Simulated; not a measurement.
## In2SSe monolayer: dipole of the cell against applied field, fitted and tested on a withheld row

System: In2SSe monolayer, 1 Se, 2 In and 1 S in the cell. Cell as run: a = 3.944, b = 3.944, c = 23.229 Å, angles 90.0, 90.0, 120.0°, 4 atoms. From the study “In2SSe monolayer in a perpendicular field”.

Method: plane-wave DFT, r2SCAN-D4, built-in PAW; response to a field along the normal, atoms held. The program's warnings: xc potential rough in thin density. Semilocal functionals give gaps that are too small, and excitons are not included. Spin-orbit coupling is left out, which matters for the bands of elements this heavy.

Computed values, one withheld:

| applied field (V/Å) | dipole of the cell (e·Å) |
| --- | --- |
| -0.25 | -0.1412 |
| -0.03 | -0.0283 |
| 0 | -0.0129 |
| 0.03 | 0.0025 |
| 0.15 | ? |
| 0.25 | 0.1154 |

**Question.** Choose a law, fit it, and give the withheld dipole of the cell (applied field = 0.15 V/Å).

**Law.** In a weak field the induced dipole is proportional to the field, so the points should lie on a straight line whose intercept is the permanent dipole. In symbols, p = c0 + c1 F, with dipole of the cell in e·Å.

**Fit.** Least squares on 5 rows: the means are 0 for F and -0.0129 for the value; the sums about the means are Sxx = 0.1268 and Sxy = 0.065074. So c1 = Sxy/Sxx = 0.513202 and c0 = -0.0129 − c1 × 0 = -0.0129.

| applied field (V/Å) | computed | fit | computed − fit |
| --- | --- | --- | --- |
| -0.25 | -0.1412 | -0.14120 | 0.00000 |
| -0.03 | -0.0283 | -0.02830 | 0.00000 |
| 0 | -0.0129 | -0.01290 | 0.00000 |
| 0.03 | 0.0025 | 0.00250 | 0.00000 |
| 0.25 | 0.1154 | 0.11540 | 0.00000 |

The slope, 0.513 e Å²/V, is the response of the cell; times 14.40 eV Å it is a polarisability volume α of 7.39 Å³. Over the cell's area of 13.47 Å², 4πα/A = 6.89 Å, which in a slab model is d (1 − 1/ε).

**Prediction.** At applied field = 0.15 V/Å the law predicts 0.06408 e·Å. The computed value is 0.0641 e·Å, within one unit of its last digit of the prediction. The row lies between fitted rows, so this is an interpolation. The miss is of the size of the rounding of the printed values.

Wall times in the study that this comes from, which may hold more runs than are used here (r2SCAN-D4, In2SeS, 4 atoms, k-mesh 12×12×1, cutoff 500 eV), all on 4 threads of Intel Xeon 6975P-C (Granite Rapids), shared host:

| run | runs | wall time |
| --- | --- | --- |
| SCF, bands and DOS | 2 | 17 s each |
| SCF and bands | 4 | 10 to 11 s each |

[Hosts, paths, dates, database ids (printed as entryN), source tags and the programs' standing remarks are cut or masked in the printed files.]

[Maps of the electrostatic potential energy from the program leave out the sawtooth potential of an applied field or a dipole correction, so their vacuum need not be flat; planar profiles and work functions include it.]
